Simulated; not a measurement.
# Simulated STM of 2H-WS2 on Zr(0001)

What would an STM show on 2H-WS2 on Zr(0001) at several biases?

Method: plane-wave DFT, PBE-D3(BJ), built-in PAW, in the first sound run; inputs show where later runs differ.

## Step 1: Set-up

The cell holds 7 atoms: 4 Zr, 2 S and 1 W. Its edges and angles: a = 3.180 Å, b = 3.180 Å, c = 31.194 Å, α = 90.0°, β = 90.0°, γ = 120.0°. Vacuum lies along c.

## Step 2: Relaxation

The structure is relaxed first, because levels and dipoles at a surface follow the positions of the outer atoms.

File input.yaml:

```yaml
crystal:
  lattice:
    - [3.18, 0.0, 0.0]
    - [-1.59, 2.753960784, 0.0]
    - [0.0, 0.0, 31.1937052324]
  atoms:
    - { symbol: Zr, position: [0.33333333, 0.66666667, 0.2724908739] }
    - { symbol: Zr, position: [0.0, 0.0, 0.3549656867] }
    - { symbol: Zr, position: [0.33333333, 0.66666667, 0.4374404996] }
    - { symbol: Zr, position: [0.0, 0.0, 0.5199153124] }
    - { symbol: S, position: [0.0, 0.0, 0.616088562] }
    - { symbol: W, position: [0.66666667, 0.33333333, 0.671798844] }
    - { symbol: S, position: [0.0, 0.0, 0.7275091261] }
kpoints:
  mp_grid: { grid: [10, 10, 1] }
hamiltonian:
  xc: pbe
  dispersion: d3bj
scf:
  occupations: { method: fermi_dirac, width: 0.1 }
  convergence: { dr2_threshold: 1.0e-08 }
efield:
  axis: 3
  dipole_correction: true
  ramp_position: 0.97
  ramp_width: 0.06
relax:
  f_tol: 0.015
  max_steps: 90
  constraints: [{ sites: [0, 1] }]
output:
  write_potential: true
  write_density: true
  volumetric_format: npy
```

Command:

```bash
$ dft run input.yaml --threads 2 --pin off --max-ram 3072MiB --backend cpu --events-out ev --progress --plain --runs-dir out
```

Numbers of over 12 decimals in the logs are rounded to 6 here.

The program printed:

```text
Engine: dft, x86_64-unknown-linux-gnu
Pseudopotentials: kind: paw
Pseudopotential: Zr, paw, valence charge 12, recommended cutoff 420 eV (normal), Zr.paw
Pseudopotential: S, paw, valence charge 6, recommended cutoff 420 eV (normal), S.paw
Pseudopotential: W, paw, valence charge 14, recommended cutoff 420 eV (normal), W.paw
Functional definition: PBE
  parameter kappa = 0.804
  parameter beta = 0.066725
  exchange = pbe_x(kappa = kappa, mu = beta*pi^2/3)
  correlation = pbe_c(beta = beta)
Crystal: 7 atoms, lattice volume = 273.182 Å³
Basis set: ecut = 420 eV, 5349 PW (Γ), exchange–correlation on 48×48×432 points (8 copies of the dense FFT grid, shifted against one another)
Bands: 45, of which v1, the nominal top of the filled ones, is band 37 counted from 1 (36 counted from 0)
Symmetry: 6 space group operations
Space group: P3m1 (ITA 156), of the structure as read, at distance tolerance 6.5e-5 Å
k-points: 14 of 100 (time reversal used)
Non-local potential: Zr, projectors of the file, l = 0: 3, l = 1: 2, l = 2: 2, l = 3: 2
Non-local potential: S, projectors of the file, l = 0: 2, l = 1: 2, l = 2: 2
Non-local potential: W, projectors of the file, l = 0: 3, l = 1: 2, l = 2: 2, l = 3: 1
PAW form: soft (Blöchl's): semilocal exchange-correlation on the pseudo side does not see the compensation charge
PAW one-centre angular grid: Zr, 590 points (default); XC on 64 Gauss nodes
PAW one-centre angular grid: S, 110 points (default); XC on 64 Gauss nodes
PAW one-centre angular grid: W, 590 points (default); XC on 64 Gauss nodes
Initial density: superposition of atomic densities (neutral atoms: chi_scale 0, normalization atom), corrected by the library's trained network
Initial wavefunctions: pseudopotential atomic-orbital guess
Functional: x = pbe(κ = 0.804, μ = 0.219515), c = pbe(β = 0.066725)
SCF iter   1: F=—  HF=-28928.021603 eV  |F-HF|=—  |Δ(HF+E_count)|=         —  Δρ=6.34e-3  dr2=4.63e0  ethr=1.77e-3  p=-0.042 e·Å  D=-2.76e-2 V/Å  ΔV_dip=0.86 eV  dr2_dipole=1.99e0  V_vac-E_F(+/−)=5.04/4.18 eV  ⟨swp⟩=9.0  Hψ=2950  notcnv=0
efield: sawtooth ramp at fractional position 0.9700 (set: `efield.ramp_position`, or a place that a band, a saddle search or an elastic batch's reference lends), width 0.0600; the density the first Hamiltonian is built on has a dipole p = -0.042 e·Å; the dipole correction subtracts the counter field D = -2.76e-2 V/Å, which shifts the + side's vacuum level by +0.86 eV against the − side's; the planar-averaged density in the ramp window peaks in size at 5.0e-5 e/Å³
preconditioner: auto → LDOS  [metal: Δε(μ)=0.040 eV  Ē_g=4.953 eV  σ=0.100 eV  W_gap=0.10  n_scr=20 (ndim 8)  ℏωp=13.1 eV  f_vac=0.424  D(μ)=7.17/eV (n_scr^D=20)  β→1.0]
SCF iter   2: F=—  HF=-28927.974382 eV  |F-HF|=—  |Δ(HF+E_count)|=   4.72e-2  Δρ=2.33e-3  dr2=8.79e-2  ethr=1.77e-3  p=-0.025 e·Å  D=-1.66e-2 V/Å  ΔV_dip=0.52 eV  dr2_dipole=2.22e-5  V_vac-E_F(+/−)=4.75/4.23 eV  ⟨swp⟩=1.5  Hψ=753  notcnv=0
SCF iter   3: F=—  HF=-28927.973507 eV  |F-HF|=—  |Δ(HF+E_count)|=   8.76e-4  Δρ=1.82e-3  dr2=6.45e-2  ethr=1.19e-4  p=-0.019 e·Å  D=-1.23e-2 V/Å  ΔV_dip=0.38 eV  dr2_dipole=7.93e-4  V_vac-E_F(+/−)=4.62/4.24 eV  ⟨swp⟩=2.4  Hψ=963  notcnv=0
SCF iter   4: F=—  HF=-28927.967814 eV  |F-HF|=—  |Δ(HF+E_count)|=   5.69e-3  Δρ=3.89e-4  dr2=1.74e-3  ethr=8.71e-5  p=-0.024 e·Å  D=-1.60e-2 V/Å  ΔV_dip=0.50 eV  dr2_dipole=1.82e-4  V_vac-E_F(+/−)=4.74/4.24 eV  ⟨swp⟩=2.0  Hψ=790  notcnv=0
SCF iter   5: F=—  HF=-28927.967842 eV  |F-HF|=—  |Δ(HF+E_count)|=   2.80e-5  Δρ=1.98e-4  dr2=2.84e-4  ethr=2.35e-6  p=-0.022 e·Å  D=-1.49e-2 V/Å  ΔV_dip=0.46 eV  dr2_dipole=3.07e-5  V_vac-E_F(+/−)=4.70/4.23 eV  ⟨swp⟩=2.1  Hψ=891  notcnv=0
SCF iter   6: F=—  HF=-28927.967855 eV  |F-HF|=—  |Δ(HF+E_count)|=   1.29e-5  Δρ=7.95e-5  dr2=5.36e-5  ethr=3.83e-7  p=-0.023 e·Å  D=-1.52e-2 V/Å  ΔV_dip=0.47 eV  dr2_dipole=6.04e-6  V_vac-E_F(+/−)=4.71/4.23 eV  ⟨swp⟩=2.4  Hψ=840  notcnv=0
SCF iter   7: F=—  HF=-28927.967935 eV  |F-HF|=—  |Δ(HF+E_count)|=   8.05e-5  Δρ=2.85e-5  dr2=5.27e-6  ethr=7.25e-8  p=-0.023 e·Å  D=-1.51e-2 V/Å  ΔV_dip=0.47 eV  dr2_dipole=4.85e-7  V_vac-E_F(+/−)=4.70/4.23 eV  ⟨swp⟩=1.9  Hψ=783  notcnv=0
SCF iter   8: F=—  HF=-28927.967915 eV  |F-HF|=—  |Δ(HF+E_count)|=   1.96e-5  Δρ=8.81e-6  dr2=3.19e-7  ethr=7.12e-9  p=-0.023 e·Å  D=-1.52e-2 V/Å  ΔV_dip=0.47 eV  dr2_dipole=3.20e-9  V_vac-E_F(+/−)=4.70/4.23 eV  ⟨swp⟩=2.2  Hψ=880  notcnv=0
SCF iter   9: F=—  HF=-28927.967916 eV  |F-HF|=—  |Δ(HF+E_count)|=   6.98e-7  Δρ=2.75e-6  dr2=5.58e-8  ethr=4.31e-10  p=-0.023 e·Å  D=-1.52e-2 V/Å  ΔV_dip=0.47 eV  dr2_dipole=1.05e-10  V_vac-E_F(+/−)=4.70/4.23 eV  ⟨swp⟩=2.4  Hψ=957  notcnv=0
SCF iter  10: F=-28927.967916 eV  HF=-28927.967916 eV  |F-HF|=1.04e-8  |Δ(HF+E_count)|=   8.89e-8  Δρ=8.14e-7  dr2=2.87e-9  ethr=1.35e-11  p=-0.023 e·Å  D=-1.52e-2 V/Å  ΔV_dip=0.47 eV  dr2_dipole=5.69e-13  V_vac-E_F(+/−)=4.70/4.23 eV  ⟨swp⟩=10.9  Hψ=4804  notcnv=0
SCF 1 converged in 10 iterations: F = -28927.967916 eV  dr2 = 2.87e-9
  greatest PAW one-centre occupation: 1.000 electrons in one spin orbital (limit 2), on the W atom at site 5 (counted from 0), in its partial waves of l = 0
relax step   1: F+E_penalty+E_count = -28927.96791629 eV  Δ(F+E_penalty+E_count) = +0.000e0 eV  max|allowed force component| = 2.617e0 eV/Å  Δτ_max = 0.0000 Å  (10 SCF iters, accepted)
Initial density: handed on by an earlier stage of this run
Initial wavefunctions: those handed on with the density
iter 1 solved again at ethr=5.62e-4 eV; its pass at ethr=3.10e-3 eV (dr2=4.16e-1 eV) is discarded
SCF iter   1: F=—  HF=-28928.424306 eV  |F-HF|=—  |Δ(HF+E_count)|=         —  Δρ=6.72e-3  dr2=4.70e-1  ethr=5.62e-4  p=-0.023 e·Å  D=-1.52e-2 V/Å  ΔV_dip=0.47 eV  dr2_dipole=7.80e-4  V_vac-E_F(+/−)=4.68/4.21 eV  ⟨swp⟩=1.6  Hψ=2230  notcnv=0
efield: sawtooth ramp at fractional position 0.9700 (set: `efield.ramp_position`, or a place that a band, a saddle search or an elastic batch's reference lends), width 0.0600; the density the first Hamiltonian is built on has a dipole p = -0.023 e·Å; the dipole correction subtracts the counter field D = -1.52e-2 V/Å, which shifts the + side's vacuum level by +0.47 eV against the − side's; the planar-averaged density in the ramp window peaks in size at 1.7e-6 e/Å³
eigensolver tolerance schedule calibrated: the retry pair's looser diagonalisation under-reported the residual by θ = 0.11 (0.15/decade); ethr = c·dr2/N_el runs at the constant in force after the calibration composes with the one it found (an armed cap, an earlier calibration), c = 4.2e-2
[...]
SCF iter   9: F=—  HF=-28928.519054 eV  |F-HF|=—  |Δ(HF+E_count)|=   9.36e-8  Δρ=3.25e-6  dr2=3.97e-8  ethr=6.43e-10  p=-0.013 e·Å  D=-8.80e-3 V/Å  ΔV_dip=0.27 eV  dr2_dipole=2.74e-13  V_vac-E_F(+/−)=4.48/4.21 eV  ⟨swp⟩=2.5  Hψ=939  notcnv=0
SCF iter  10: F=-28928.519054 eV  HF=-28928.519054 eV  |F-HF|=2.88e-9  |Δ(HF+E_count)|=   7.08e-8  Δρ=1.03e-6  dr2=7.32e-9  ethr=1.35e-11  p=-0.013 e·Å  D=-8.81e-3 V/Å  ΔV_dip=0.27 eV  dr2_dipole=5.04e-10  V_vac-E_F(+/−)=4.48/4.21 eV  ⟨swp⟩=11.1  Hψ=4901  notcnv=0
SCF 3 converged in 10 iterations: F = -28928.519054 eV  dr2 = 7.32e-9
relax step   3: F+E_penalty+E_count = -28928.51905435 eV  Δ(F+E_penalty+E_count) = -1.398e-1 eV  max|allowed force component| = 2.112e-1 eV/Å  Δτ_max = 0.1948 Å  (10 SCF iters, accepted)
[...]
relax step   4: F+E_penalty+E_count = -28928.55064090 eV  Δ(F+E_penalty+E_count) = -3.159e-2 eV  max|allowed force component| = 1.709e-1 eV/Å  Δτ_max = 0.1936 Å  (10 SCF iters, accepted)
[...]
relax step   5: F+E_penalty+E_count = -28928.55623066 eV  Δ(F+E_penalty+E_count) = -5.590e-3 eV  max|allowed force component| = 3.935e-2 eV/Å  Δτ_max = 0.0989 Å  (10 SCF iters, accepted)
SCF iter   1: F=—  HF=-28928.556892 eV  |F-HF|=—  |Δ(HF+E_count)|=         —  Δρ=8.25e-4  dr2=2.29e-2  ethr=3.45e-4  p=-0.013 e·Å  D=-8.42e-3 V/Å  ΔV_dip=0.26 eV  dr2_dipole=3.08e-3  V_vac-E_F(+/−)=4.49/4.23 eV  ⟨swp⟩=2.0  Hψ=1041  notcnv=0
efield: sawtooth ramp at fractional position 0.9700 (set: `efield.ramp_position`, or a place that a band, a saddle search or an elastic batch's reference lends), width 0.0600; the density the first Hamiltonian is built on has a dipole p = -0.013 e·Å; the dipole correction subtracts the counter field D = -8.42e-3 V/Å, which shifts the + side's vacuum level by +0.26 eV against the − side's; the planar-averaged density in the ramp window peaks in size at 1.5e-6 e/Å³
preconditioner: auto → LDOS  [metal: Δε(μ)=0.054 eV  Ē_g=5.375 eV  σ=0.100 eV  W_gap=0.13  n_scr=20 (ndim 8)  ℏωp=13.1 eV  f_vac=0.444  D(μ)=7.46/eV (n_scr^D=22)  β→1.0]
SCF iter   2: F=—  HF=-28928.556676 eV  |F-HF|=—  |Δ(HF+E_count)|=   2.16e-4  Δρ=2.81e-4  dr2=1.68e-3  ethr=3.09e-5  p=-0.013 e·Å  D=-8.70e-3 V/Å  ΔV_dip=0.27 eV  dr2_dipole=1.42e-4  V_vac-E_F(+/−)=4.51/4.23 eV  ⟨swp⟩=1.0  Hψ=742  notcnv=0
SCF iter   3: F=—  HF=-28928.556723 eV  |F-HF|=—  |Δ(HF+E_count)|=   4.70e-5  Δρ=2.95e-4  dr2=1.15e-3  ethr=2.27e-6  p=-0.012 e·Å  D=-7.83e-3 V/Å  ΔV_dip=0.24 eV  dr2_dipole=1.29e-4  V_vac-E_F(+/−)=4.48/4.23 eV  ⟨swp⟩=2.8  Hψ=887  notcnv=0
SCF iter   4: F=—  HF=-28928.556580 eV  |F-HF|=—  |Δ(HF+E_count)|=   1.43e-4  Δρ=5.78e-5  dr2=8.59e-5  ethr=1.55e-6  p=-0.013 e·Å  D=-8.66e-3 V/Å  ΔV_dip=0.27 eV  dr2_dipole=2.20e-7  V_vac-E_F(+/−)=4.50/4.23 eV  ⟨swp⟩=2.0  Hψ=815  notcnv=0
SCF iter   5: F=—  HF=-28928.556552 eV  |F-HF|=—  |Δ(HF+E_count)|=   2.79e-5  Δρ=1.70e-5  dr2=5.70e-6  ethr=1.16e-7  p=-0.013 e·Å  D=-8.44e-3 V/Å  ΔV_dip=0.26 eV  dr2_dipole=5.88e-7  V_vac-E_F(+/−)=4.50/4.23 eV  ⟨swp⟩=2.5  Hψ=910  notcnv=0
SCF iter   6: F=—  HF=-28928.556531 eV  |F-HF|=—  |Δ(HF+E_count)|=   2.11e-5  Δρ=7.45e-6  dr2=7.75e-7  ethr=7.70e-9  p=-0.013 e·Å  D=-8.45e-3 V/Å  ΔV_dip=0.26 eV  dr2_dipole=8.52e-9  V_vac-E_F(+/−)=4.50/4.23 eV  ⟨swp⟩=2.0  Hψ=785  notcnv=0
SCF iter   7: F=—  HF=-28928.556531 eV  |F-HF|=—  |Δ(HF+E_count)|=   6.93e-8  Δρ=2.87e-6  dr2=6.46e-8  ethr=1.05e-9  p=-0.013 e·Å  D=-8.43e-3 V/Å  ΔV_dip=0.26 eV  dr2_dipole=8.54e-10  V_vac-E_F(+/−)=4.50/4.23 eV  ⟨swp⟩=2.1  Hψ=886  notcnv=0
SCF iter   8: F=-28928.556531 eV  HF=-28928.556531 eV  |F-HF|=9.30e-9  |Δ(HF+E_count)|=   4.43e-8  Δρ=9.35e-7  dr2=5.09e-9  ethr=1.35e-11  p=-0.013 e·Å  D=-8.43e-3 V/Å  ΔV_dip=0.26 eV  dr2_dipole=3.72e-14  V_vac-E_F(+/−)=4.50/4.23 eV  ⟨swp⟩=11.1  Hψ=4925  notcnv=0
SCF 6 converged in 8 iterations: F = -28928.556531 eV  dr2 = 5.09e-9
relax step   6: F+E_penalty+E_count = -28928.55653083 eV  Δ(F+E_penalty+E_count) = -3.002e-4 eV  max|allowed force component| = 2.680e-3 eV/Å  Δτ_max = 0.0160 Å  (8 SCF iters, accepted)
NSCF: frozen V_eff on 14 k-points
the band table was solved once a step of the walk had ended and its energy, with any forces and stress, was formed, with the checks that follow a solve (2720 applications of the Hamiltonian). They found nothing against the state; the energy, forces and stress were not computed again (output.eigenvalues in the input reference)
WARN: The input density's exchange-correlation potential varies sharply where the density is thin. Do not read a vacuum level from v_tot or v_xc, or from such a field of the output density. On a cell that repeats whose density bears no net charge and no dipole along the vacuum's axis use v_es (v_loc + v_h of the components); under efield.dipole_correction with no amplitude use v_es + v_field, which holds any external [...]
SCF converged after 8 iterations
Free energy (F): -28928.556531 eV
Harris-Foulkes:  -28928.556531 eV  (|F-HF|=9.30e-9)
Internal energy: -28928.318255 eV  (E = F + TS)
E sigma→0 (E₀):  -28928.437393 eV
Entropy (-TS):   -0.238275 eV (-34.039 meV/atom)
Fermi energy:    5.193279 eV
Dipole field:    D = -0.008429 V/Å  (p = -0.012725 e·Å, saw-weighted, corrected)
Work function:   Φ+ = 4.4956 eV   Φ− = 4.2327 eV
Levels:          The Fermi level and band energies are counted from a zero that moves with the ramp; work functions are not
--- Per-component energies (eV) ---
  E_band       = -1179.959006
  E_kinetic    = 1997.487983
  E_local      = -74857.493964  (includes V_loc(G=0)·N_el)
  E_nonlocal   = 380.919388
  E_hartree    = 36467.009910
  E_xc         = -1107.197680
  E_vxc        = -1176.718585  (∫ρ·V_xc dr)
  E_paw        = -21580.103049  (= ΣΔE_a)
  E_vpaw       = -457.942241  (= ΣTr[D̂ρ^β])
  E_aug_tail   = 0.000041  (compensation charges beyond the density's cutoff)
  E_efield     = 0.000054  (sawtooth field / dipole correction)
  E_vefield    = -0.234290  (∫n·V_field dr)
  E_ewald      = 29774.087226
  E_disp       = -3.028165  (pairwise vdW)
  E_smearing   = -0.238275  (= −TS)
  E_closure    = 0.000000  (closes the sum)
  Σ components = -28928.556531   (vs F -28928.556531, Δ=0.00e0)
--- Forces (eV/Å), atoms counted from 1 ---
  atom   1  Zr     0.00000000    -0.00000000     0.36748512
  atom   2  Zr    -0.00000000     0.00000000    -0.37041468
  atom   3  Zr    -0.00000000    -0.00000000     0.00016630
  atom   4  Zr     0.00000000     0.00000000    -0.00029793
  atom   5  S     -0.00000000     0.00000000    -0.00082372
  atom   6  W     -0.00000000     0.00000000     0.00267990
  atom   7  S      0.00000000     0.00000000     0.00122387
  max |Σ_I F_I| component: 1.89e-5 eV/Å
--- Band table (eV; the first three rows and the last of 14) ---
  k-point 0: bands = [... 33 lower, 5.1105, 5.5775, 5.8148, 6.0961, 6.1116, 6.1116, 6.1353, 6.1353, ... 4 higher]
  k-point 1: bands = [... 33 lower, 5.0176, 5.3279, 5.5109, 5.7185, 5.8481, 5.8789, 6.2467, 6.3033, ... 4 higher]
  k-point 2: bands = [... 33 lower, 4.5190, 4.7382, 4.9895, 5.1612, 5.3302, 5.5459, 6.0191, 6.0483, ... 4 higher]
  k-point 13: bands = [... 33 lower, 4.1511, 4.4796, 4.6968, 5.1172, 5.1483, 5.2882, 5.4285, 5.5932, ... 4 higher]
--- Relaxed structure (6 steps of the walk, 6 accepted, 0 SCFs on fresh bases) ---
  F+E_penalty+E_count = -28928.55653083 eV   max|allowed force component| = 2.680e-3 eV/Å
  atoms:
    - { symbol: Zr, position: [0.333333, 0.666667, 0.272491] }
    - { symbol: Zr, position: [-2.1147105211260586e-17, 1.925897085432574e-17, 0.354966] }
    - { symbol: Zr, position: [0.333333, 0.666667, 0.438470] }
    - { symbol: Zr, position: [-1.9976881180047877e-17, 1.9258970854325727e-17, 0.520560] }
    - { symbol: S, position: [-4.045169120118649e-17, 1.9258970854325743e-17, 0.605453] }
    - { symbol: W, position: [0.666667, 0.333333, 0.656860] }
    - { symbol: S, position: [-5.839496106051546e-17, 1.9258970854325758e-17, 0.706988] }
```

Elapsed: 18 s, on 2 threads of AMD EPYC 9R45, shared host; peak memory 0.65 GiB; 35 s of CPU time.

Relaxation path:

```
step  energy less that of the first step (eV)  largest force component (eV/Å)
   1                                   0.0000                          2.6170
   2                                  -0.4113                          0.5383
   3                                  -0.5511                          0.2112
   4                                  -0.5827                          0.1709
   5                                  -0.5883                          0.0393
   6                                  -0.5886                          0.0027
```

Forces are held to the 6 operations that the run works with; a distortion that breaks them can't arise in this run.

The atoms that moved most (Å):

```csv
atom,dx,dy,dz,length
S7,0.000,0.000,-0.640,0.640
W6,0.000,0.000,-0.466,0.466
S5,0.000,0.000,-0.332,0.332
Zr3,0.000,0.000,0.032,0.032
Zr4,0.000,0.000,0.020,0.020
```

Numbers from this step:

```yaml
energy_at_zero_smearing: -28928.4374 eV
work_function_upper_face: 4.496 eV
work_function_lower_face: 4.233 eV
dipole_along_the_normal: -0.01273 e·Å
step_between_the_vacuum_levels: 0.2629 eV
```

The relaxation took 6 steps and lowered the energy by 0.59 eV; the largest force on the free atoms ends at 0.0027 eV/Å.

The work function of the upper face is 4.50 eV.

(Continued in part 2 of 3.)

[Logs are printed without paths, hosts, clocks, repeated set-up lines and the standing remarks that a program may print on its own settings, such as how far it seeks lower states.]

[Hosts, paths, dates, database ids (printed as entryN), source tags and the programs' standing remarks are cut or masked in the printed files.]
